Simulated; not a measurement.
# Scatterers in a linear Ni chain, part 2 of 7

Aim: how strongly do single defects scatter electrons in this chain?

DFT LDA, plane waves, PAW; relaxation of a chain's period (the session's first sound run).

So far. Step 2 (The relaxed wire): The cell's length comes to 2.099 Å with an absolute moment of 1.14 μB a cell.

**3. Bands of the perfect wire**

This step: DFT LDA, plane waves, PAW; channels and complex bands of a perfect chain.

At the relaxed period the Bloch states of the perfect chain are found at each energy: those that move forward count the open channels, and those that decay describe how a disturbance dies away inside the wire itself. An energy step of 0.035 eV is under the 0.039 eV that the program asks for its thermal average at 300 K.

File input.yaml:

```yaml
crystal:
  lattice:
    - [7.5, 0.0, 0.0]
    - [0.0, 7.5, 0.0]
    - [0.0, 0.0, 2.0988721121]
  atoms:
    - { symbol: Ni, position: [0.5, 0.5, 0.0], spin: 1.06 }
magnetization:
  spin_polarized: true
kpoints:
  mp_grid: { grid: [1, 1, 39] }
scf:
  occupations: { method: fermi_dirac, width: 0.05 }
hamiltonian:
  xc: lda
output:
  transmission:
    e_range: [-2, 2]
    de: 0.035
    kmesh: [1, 1]
    reduced_basis: true
    leads: [[0, 0]]
```

Launch:

```console
> dft run input.yaml --threads 4 --pin off --max-ram 8192MiB --backend cpu --events-out ev --progress --plain --runs-dir out
```

Numbers of over 12 decimals in the logs are rounded to 6 here.

What it wrote:

```text
[...]
Crystal: 1 atoms, lattice volume = 118.062 Å³
Basis set: ecut = 420 eV, 2319 PW (Γ)
Bands: 14, of which v1, the nominal top of the filled ones, is band 9 counted from 1 (8 counted from 0)
Symmetry: 16 space group operations
[...]
k-points: 20 of 39
[...]
Starting moments: Σ|m| = 1.06 μB on 1 of 1 site
[...]
SCF iter   1: F=—  HF=-5768.577707 eV  |F-HF|=—  |Δ(HF+E_count)|=         —  Δρ=2.72e-2 (↑2.72e-2 ↓1.08e-2)  dr2=1.09e0  dr2_m=2.04e-1  M=1.282 μB ∫|m|=1.292 μB  β_m=0.30  ethr=3.10e-3  ⟨swp⟩=5.3  Hψ=3299  notcnv=0
[...]
SCF iter  11: F=-5769.942583 eV  HF=-5769.942583 eV  |F-HF|=3.66e-9  |Δ(HF+E_count)|=   9.14e-9  Δρ=3.23e-6 (↑3.72e-7 ↓3.23e-6)  dr2=4.93e-9  dr2_m=3.02e-9  M=1.113 μB ∫|m|=1.143 μB  ethr=1.55e-10  ⟨swp⟩=2.9  Hψ=1842  notcnv=0
SCF 1 converged in 11 iterations: F = -5769.942583 eV  dr2 = 4.93e-9
[...]
transmission: 6 of 36 steps passed
transmission: 9 of 36 steps passed
[...]
transmission: 36 of 36 steps passed
SCF converged after 11 iterations
Magnetization: 1.1132 μB (9.5566 up, 8.4434 down)
Absolute magnetization: 1.1427 μB (∫|ρ↑−ρ↓|, with the PAW one-centre terms)
[...]
Per-site moments (μB) at R_I (Å): [(1.063618, 0.865785)]
Free energy (F): -5769.942583 eV
[...]
Internal energy: -5769.912509 eV  (E = F + TS)
E sigma→0 (E₀):  -5769.927546 eV
Entropy (-TS):   -0.030074 eV (-30.074 meV/atom)
Fermi energy:    -3.158795 eV
[...]
--- Band table (eV; the first three rows and the last of 40) ---
  k-point 0 ↑: bands = [... 5 lower, -5.0787, -4.7512, -4.7494, -3.6331, -3.6331, -0.5878, -0.5878, 1.6107, ... 1 higher]
  k-point 1 ↑: bands = [... 5 lower, -5.0646, -4.7470, -4.7451, -3.6641, -3.6641, -0.5483, -0.5483, 1.6322, ... 1 higher]
  k-point 2 ↑: bands = [... 5 lower, -5.0222, -4.7342, -4.7325, -3.7530, -3.7530, -0.4335, -0.4335, 1.6969, ... 1 higher]
  k-point 19 ↓: bands = [... 5 lower, -5.3555, -3.1133, -3.1126, -2.6128, 1.5950, 5.8320, 7.8743, 7.8743, ... 1 higher]
--- Transmission ---
  basis      : 497 plane waves across, 3 finite elements along
  points     : 1, standing for a mesh of 1 x 1
  filling    : by the input's occupations and mesh, since the crystals that have channels conduct as metals do. If one of these is a semiconductor, that mesh has misplaced its level
  energies   : 115 from -2.000000 to 1.990000 eV about the Fermi level, 0.035000 eV apart; the leads are filled to 0.000000 eV, and channels, transmission and decay are at -0.005000 eV
  crystal 0  : Ni1, at the sites [0, 0], period 2.0989 Å: whole cells are its period
    offset         : up to 0.0000 Å between an atom of the period and one for which it stands
    filled         : 0.3 meV over the level at which it is neutral
    channels       : 1.000000e0 up, 6.000000e0 down
    conductance    : 4.6287e14 S/m² at 300 K; may be off by some 0.0 % by where its bands' edges are placed, 0.0 % from the distance to neutral
```

Elapsed: 12 s, on 4 threads of AMD EPYC 7B13 (Zen 3), shared host; peak memory 0.46 GiB.

This step gave:

```
energy at zero smearing                                   : -5769.9275 eV
total moment                                              : 1.113 μB
absolute moment                                           : 1.143 μB
channels at the energy nearest the Fermi level, spin up   : 1
channels at the energy nearest the Fermi level, spin down : 6
conductance of the lead as this run defines it            : 3.360 G₀
band gap                                                  : 0 eV
```

The open channels of the lead by energy, zero at the Fermi level:

```
energy (eV)  spin up  spin down
     -2.000        3          3
     -1.790        4          3
     -1.615        4          3
     -1.405        6          3
     -1.195        6          4
     -0.985        6          4
     -0.810        4          4
     -0.600        4          6
     -0.390        1          6
     -0.215        1          6
     -0.005        1          6
      0.205        1          4
      0.415        1          4
      0.590        1          3
      0.800        1          1
      1.010        1          1
      1.185        1          1
      1.395        1          1
      1.605        1          1
      1.815        1          1
```

Spin up; the slowest values at each energy, most degenerate partners merged, listed up to 1.5 1/Å. Table of Im kz of the slowest decaying states by energy, zero at the Fermi level:

```
energy (eV)  decay 1 (Å⁻¹)  decay 2 (Å⁻¹)  decay 3 (Å⁻¹)  decay 4 (Å⁻¹)
     -2.000          0.183          0.689          0.692           1.33
     -1.790          0.499          0.502           1.31           1.34
     -1.615          0.175          0.183           1.29           1.32
     -1.405           1.27           1.30           1.45              -
     -1.195           1.26           1.28           1.42              -
     -0.985           1.24           1.26           1.40              -
     -0.810          0.390          0.391           1.22           1.24
     -0.600          0.622          0.622           1.20           1.22
     -0.390          0.124          0.237          0.768          0.768
     -0.215          0.209          0.331          0.860          0.860
     -0.005          0.269          0.416          0.950          0.951
      0.205          0.308          0.483           1.03           1.03
      0.415          0.334          0.541           1.09           1.09
      0.590          0.348          0.582           1.07           1.11
      0.800          0.358          0.627           1.04           1.10
      1.010          0.360          0.668           1.02           1.08
      1.185          0.356          0.698          0.992           1.07
      1.395          0.345          0.732          0.963           1.06
      1.605          0.327          0.762          0.932           1.05
      1.815          0.301          0.791          0.901           1.04
```

Spin down; the slowest values at each energy, most degenerate partners merged, listed up to 1.5 1/Å. The Im kz of the slowest decaying states by energy, zero at the Fermi level:

```
energy (eV)  decay 1 (Å⁻¹)  decay 2 (Å⁻¹)  decay 3 (Å⁻¹)  decay 4 (Å⁻¹)
    -2.0000          0.501           1.05           1.06           1.31
    -1.7550          0.389          0.968          0.976           1.29
    -1.5100          0.220          0.874          0.881           1.26
    -1.2650          0.755          0.762           1.24           1.29
    -0.9850          0.563          0.569           1.21           1.26
    -0.7400          0.230          0.242           1.19           1.24
    -0.4950           1.17           1.21           1.36              -
    -0.2500           1.14           1.18           1.34              -
    -0.0050           1.12           1.15           1.31           1.50
     0.2400          0.466          0.466           1.10           1.12
     0.4850          0.672          0.673           1.08           1.09
     0.7650         0.0653          0.257          0.826          0.826
     1.0100          0.179          0.372          0.927          0.927
     1.2550          0.225          0.456          0.990           1.01
     1.5000          0.246          0.522          0.955          0.996
     1.7450          0.248          0.579          0.919          0.980
```

By hand: the program gives 4.6287 × 10^14 S/m² over the cell's cross-section of 56.25 Å² = 5.625 × 10^-19 m², so one cell conducts 2.604 × 10^-4 S. Divided by G0 = 2e²/h = 7.748 × 10^-5 S this is 3.36 G0, a resistance of 3.84 kΩ.

At the computed energy nearest the Fermi level there are 1 spin-up and 6 spin-down channels, and the thermal average gives 3.36 G₀.

**4. Relaxing the junction, 14 atoms, defect one Ni replaced by Al**

This step: DFT LDA, plane waves, PAW; relaxation of a junction in a chain, ends held.

System of this step: linear Ni chain, one Ni replaced by Al. The cell holds 14 atoms: 13 Ni and 1 Al. Its edges and angles: a = 7.500 Å, b = 7.500 Å, c = 29.330 Å, α = 90.0°, β = 90.0°, γ = 90.0°. Regions: held atoms, 7 atoms (7 Ni); free atoms, 7 atoms (6 Ni and 1 Al). Vacuum lies along a and b. The structure's axis is c.

7 atoms at the defect are free to relax, while 7 stay where the perfect chain has them, so that the ends still repeat as a lead.

File input.yaml:

```yaml
crystal:
  lattice:
    - [7.5, 0.0, 0.0]
    - [0.0, 7.5, 0.0]
    - [0.0, 0.0, 29.3302095691]
  atoms:
    - { symbol: Ni, position: [0.5, 0.5, 0.0], spin: 1.06 }
    - { symbol: Ni, position: [0.5, 0.5, 0.071560079], spin: 1.06 }
    - { symbol: Ni, position: [0.5, 0.5, 0.143120158], spin: 1.06 }
    - { symbol: Ni, position: [0.5, 0.5, 0.214680237], spin: 1.06 }
    - { symbol: Ni, position: [0.5, 0.5, 0.286240316], spin: 1.06 }
    - { symbol: Ni, position: [0.5, 0.5, 0.357800395], spin: 1.06 }
    - { symbol: Ni, position: [0.5, 0.5, 0.429360474], spin: 1.06 }
    - { symbol: Al, position: [0.5, 0.5, 0.5] }
    - { symbol: Ni, position: [0.5, 0.5, 0.570639526], spin: 1.06 }
    - { symbol: Ni, position: [0.5, 0.5, 0.642199605], spin: 1.06 }
    - { symbol: Ni, position: [0.5, 0.5, 0.713759684], spin: 1.06 }
    - { symbol: Ni, position: [0.5, 0.5, 0.785319763], spin: 1.06 }
    - { symbol: Ni, position: [0.5, 0.5, 0.856879842], spin: 1.06 }
    - { symbol: Ni, position: [0.5, 0.5, 0.928439921], spin: 1.06 }
magnetization:
  spin_polarized: true
kpoints:
  mp_grid: { grid: [1, 1, 3] }
scf:
  occupations: { method: fermi_dirac, width: 0.05 }
hamiltonian:
  xc: lda
relax:
  constraints: [{ sites: [0, 1, 2, 3, 11, 12, 13] }]
  f_tol: 0.03
  max_steps: 40
```

What it wrote:

```text
[...]
Crystal: 14 atoms, lattice volume = 1649.824 Å³
Basis set: ecut = 420 eV, 32307 PW (Γ)
Bands: 151, of which v1, the nominal top of the filled ones, is band 119 counted from 1 (118 counted from 0)
Symmetry: 16 space group operations
[...]
k-points: 2 of 3
[...]
Starting moments: Σ|m| = 13.78 μB on 13 of 14 sites
[...]
SCF iter   1: F=—  HF=-75499.851412 eV  |F-HF|=—  |Δ(HF+E_count)|=         —  Δρ=2.65e-2 (↑2.65e-2 ↓1.42e-2)  dr2=2.33e1  dr2_m=1.69e0  M=15.619 μB ∫|m|=15.766 μB  β_m=0.30  ethr=3.10e-3  ⟨swp⟩=7.0  Hψ=2613  notcnv=0  defer=14
[...]
SCF iter  13: F=-75520.669170 eV  HF=-75520.669184 eV  |F-HF|=1.43e-5  |Δ(HF+E_count)|=   6.86e-8  Δρ=2.30e-5 (↑1.63e-6 ↓2.30e-5)  dr2=1.49e-5  dr2_m=1.88e-6  M=13.584 μB ∫|m|=13.926 μB  ethr=1.40e-9  ⟨swp⟩=2.0  Hψ=1628  notcnv=0
SCF 1 converged in 13 iterations: F = -75520.669170 eV  dr2 = 1.49e-5
[...]
relax step   1: F+E_penalty+E_count = -75520.66916966 eV  Δ(F+E_penalty+E_count) = +0.000e0 eV  max|allowed force component| = 1.026e0 eV/Å  Δτ_max = 0.0000 Å  (13 SCF iters, dr2 threshold 2.25e-5 eV, accepted)
[...]
Starting moments: Σ|m| = 13.78 μB on 13 of 14 sites; this step starts from the density that it was given
[...]
SCF iter   8: F=-75520.788857 eV  HF=-75520.788879 eV  |F-HF|=2.20e-5  |Δ(HF+E_count)|=   5.00e-7  Δρ=3.01e-5 (↑5.21e-6 ↓3.01e-5)  dr2=2.32e-5  dr2_m=3.08e-6  M=13.609 μB ∫|m|=13.960 μB  ethr=6.10e-10  ⟨swp⟩=1.5  Hψ=1535  notcnv=0
SCF 2 converged in 8 iterations: F = -75520.788857 eV  dr2 = 2.32e-5
[...]
relax step   2: F+E_penalty+E_count = -75520.78885688 eV  Δ(F+E_penalty+E_count) = -1.197e-1 eV  max|allowed force component| = 4.552e-1 eV/Å  Δτ_max = 0.0536 Å  (8 SCF iters, dr2 threshold 6.58e-5 eV, accepted)
SCF iter   1: F=—  HF=-75520.834102 eV  |F-HF|=—  |Δ(HF+E_count)|=         —  Δρ=2.21e-3 (↑1.46e-3 ↓2.21e-3)  dr2=1.22e-1  dr2_m=1.38e-2  M=13.628 μB ∫|m|=13.973 μB  β_m=0.30  ethr=4.72e-4  ⟨swp⟩=4.2  Hψ=1345  notcnv=0  defer=68
[...]
SCF iter   9: F=-75520.819371 eV  HF=-75520.819375 eV  |F-HF|=3.98e-6  |Δ(HF+E_count)|=   4.21e-7  Δρ=1.40e-5 (↑1.79e-6 ↓1.40e-5)  dr2=4.22e-6  dr2_m=5.92e-7  M=13.624 μB ∫|m|=13.983 μB  ethr=1.43e-9  ⟨swp⟩=2.0  Hψ=1639  notcnv=0
SCF 3 converged in 9 iterations: F = -75520.819371 eV  dr2 = 4.22e-6
[...]
relax step   3: F+E_penalty+E_count = -75520.81937117 eV  Δ(F+E_penalty+E_count) = -3.051e-2 eV  max|allowed force component| = 8.263e-2 eV/Å  Δτ_max = 0.0417 Å  (9 SCF iters, dr2 threshold 1.29e-5 eV, accepted)
SCF iter   1: F=—  HF=-75520.821118 eV  |F-HF|=—  |Δ(HF+E_count)|=         —  Δρ=2.55e-4 (↑1.73e-4 ↓2.55e-4)  dr2=3.03e-3  dr2_m=3.17e-4  M=13.629 μB ∫|m|=13.989 μB  β_m=0.65  ethr=5.65e-6  ⟨swp⟩=2.5  Hψ=1128  notcnv=0  defer=68
[...]
SCF iter  11: F=-75520.819792 eV  HF=-75520.819792 eV  |F-HF|=1.17e-8  |Δ(HF+E_count)|=  9.46e-10  Δρ=6.06e-7 (↑7.63e-8 ↓6.06e-7)  dr2=1.21e-8  dr2_m=1.61e-9  M=13.626 μB ∫|m|=13.987 μB  ethr=3.21e-12  ⟨swp⟩=1.5  Hψ=1226  notcnv=0
SCF 4 converged in 11 iterations: F = -75520.819792 eV  dr2 = 1.21e-8
relax step   4: F+E_penalty+E_count = -75520.81979211 eV  Δ(F+E_penalty+E_count) = -4.209e-4 eV  max|allowed force component| = 1.834e-2 eV/Å  Δτ_max = 0.0065 Å  (11 SCF iters, accepted)
SCF converged after 11 iterations
Magnetization: 13.6261 μB (125.3131 up, 111.6869 down)
Absolute magnetization: 13.9881 μB (∫|ρ↑−ρ↓|, with the PAW one-centre terms)
[...]
Per-site moments (μB) at R_I (Å): [(1.077850, 0.865785), (1.066993, 0.865785), (1.047385, 0.865785), (1.057918, 0.847657), (1.061738, 0.844633), (1.005110, 0.844633), (0.641488, 0.863166), (-0.00940339, 0.896546), (0.641488, 0.863166), (1.005110, 0.844633), (1.061738, 0.844633), (1.057918, 0.847657), (1.047385, 0.865785), (1.066993, 0.865785)]
Free energy (F): -75520.819792 eV
[...]
Internal energy: -75520.449209 eV  (E = F + TS)
E sigma→0 (E₀):  -75520.634501 eV
Entropy (-TS):   -0.370583 eV (-26.470 meV/atom)
Fermi energy:    -3.041447 eV
[...]
--- Forces (eV/Å), atoms counted from 1 ---
  atom   1  Ni     0.00000000    -0.00000000     0.00000000
  atom   2  Ni     0.00000000     0.00000000    -0.20008892
  atom   3  Ni     0.00000000     0.00000000     0.01849890
  atom   4  Ni     0.00000000     0.00000000    -0.27258714
  atom   5  Ni     0.00000000     0.00000000     0.00298292
  atom   6  Ni     0.00000000     0.00000000    -0.01833824
  atom   7  Ni    -0.00000000     0.00000000     0.01803486
  atom   8  Al    -0.00000000    -0.00000000     0.00000000
  atom   9  Ni    -0.00000000     0.00000000    -0.01803486
  atom  10  Ni     0.00000000     0.00000000     0.01833824
  atom  11  Ni     0.00000000     0.00000000    -0.00298292
  atom  12  Ni     0.00000000     0.00000000     0.27258714
  atom  13  Ni     0.00000000     0.00000000    -0.01849890
  atom  14  Ni     0.00000000     0.00000000     0.20008892
  max |Σ_I F_I| component: 5.17e-26 eV/Å
--- Relaxed structure (4 steps of the walk, 4 accepted, 0 SCFs on fresh bases) ---
  F+E_penalty+E_count = -75520.81979211 eV   max|allowed force component| = 1.834e-2 eV/Å
  atoms:
    - { symbol: Ni, position: [0.5, 0.5, 0.0] }
    - { symbol: Ni, position: [0.5, 0.5, 0.071560079] }
    - { symbol: Ni, position: [0.5, 0.5, 0.143120158] }
    - { symbol: Ni, position: [0.5, 0.5, 0.214680237] }
    - { symbol: Ni, position: [0.5, 0.5, 0.284742] }
    - { symbol: Ni, position: [0.5, 0.5, 0.354554] }
    - { symbol: Ni, position: [0.5, 0.5, 0.425897] }
    - { symbol: Al, position: [0.5, 0.5, 0.5] }
    - { symbol: Ni, position: [0.5, 0.5, 0.574103] }
    - { symbol: Ni, position: [0.5, 0.5, 0.645446] }
    - { symbol: Ni, position: [0.5, 0.5, 0.715258] }
    - { symbol: Ni, position: [0.5, 0.5, 0.785319763] }
    - { symbol: Ni, position: [0.5, 0.5, 0.856879842] }
    - { symbol: Ni, position: [0.5, 0.5, 0.928439921] }
```

The job ended after 65 s (4 threads; peak memory 3.6 GiB).

Step by step:

```
step  energy less that of the first step (eV)  largest force component (eV/Å)
   1                                   0.0000                          1.0259
   2                                  -0.1197                          0.4552
   3                                  -0.1502                          0.0826
   4                                  -0.1506                          0.0183
```

The run keeps the 16 symmetry operations that it works with, so distortions that break them were not tested.

The atoms that moved most (Å):

```
atom     dx     dy      dz  length
 Ni9  0.000  0.000   0.102   0.102
 Ni7  0.000  0.000  -0.102   0.102
Ni10  0.000  0.000   0.095   0.095
 Ni6  0.000  0.000  -0.095   0.095
Ni11  0.000  0.000   0.044   0.044
 Ni5  0.000  0.000  -0.044   0.044
```

Final coordinates:

```cif
data_structure
_symmetry_space_group_name_H-M 'P 1'
_symmetry_Int_Tables_number 1
_cell_length_a 7.5000
_cell_length_b 7.5000
_cell_length_c 29.3302
_cell_angle_alpha 90.000
_cell_angle_beta 90.000
_cell_angle_gamma 90.000
_cell_volume 1649.82
loop_
_atom_site_label
_atom_site_type_symbol
_atom_site_fract_x
_atom_site_fract_y
_atom_site_fract_z
_atom_site_occupancy
Ni1 Ni 0.50000 0.50000 0.00000 1
Ni2 Ni 0.50000 0.50000 0.07156 1
Ni3 Ni 0.50000 0.50000 0.14312 1
Ni4 Ni 0.50000 0.50000 0.21468 1
Ni5 Ni 0.50000 0.50000 0.28474 1
Ni6 Ni 0.50000 0.50000 0.35455 1
Ni7 Ni 0.50000 0.50000 0.42590 1
Al8 Al 0.50000 0.50000 0.50000 1
Ni9 Ni 0.50000 0.50000 0.57410 1
Ni10 Ni 0.50000 0.50000 0.64545 1
Ni11 Ni 0.50000 0.50000 0.71526 1
Ni12 Ni 0.50000 0.50000 0.78532 1
Ni13 Ni 0.50000 0.50000 0.85688 1
Ni14 Ni 0.50000 0.50000 0.92844 1
```

Numbers from this step:

| Property | Result |
| --- | --- |
| energy at zero smearing | -75520.6345 eV |
| total moment | 13.63 μB |
| absolute moment | 13.99 μB |

Site moment by atom:

```
atom  site moment (μB)
 Ni1              1.08
 Ni2              1.07
 Ni3              1.05
 Ni4              1.06
 Ni5              1.06
 Ni6              1.01
 Ni7              0.64
 Al8             -0.01
 Ni9              0.64
Ni10              1.01
Ni11              1.06
Ni12              1.06
Ni13              1.05
Ni14              1.07
```

The largest force component on a free atom ends at 0.018 eV/Å, under the limit of 0.03. Al ends nearest to Ni at 2.17 Å and Ni at 2.17 Å.

(Part 2 of 7 ends here.)

[Logs are printed without paths, hosts, clocks, repeated set-up lines and the standing remarks that a program may print on its own settings, such as how far it seeks lower states.]

[Hosts, paths, dates, database ids (printed as entryN), source tags and the programs' standing remarks are cut or masked in the printed files.]
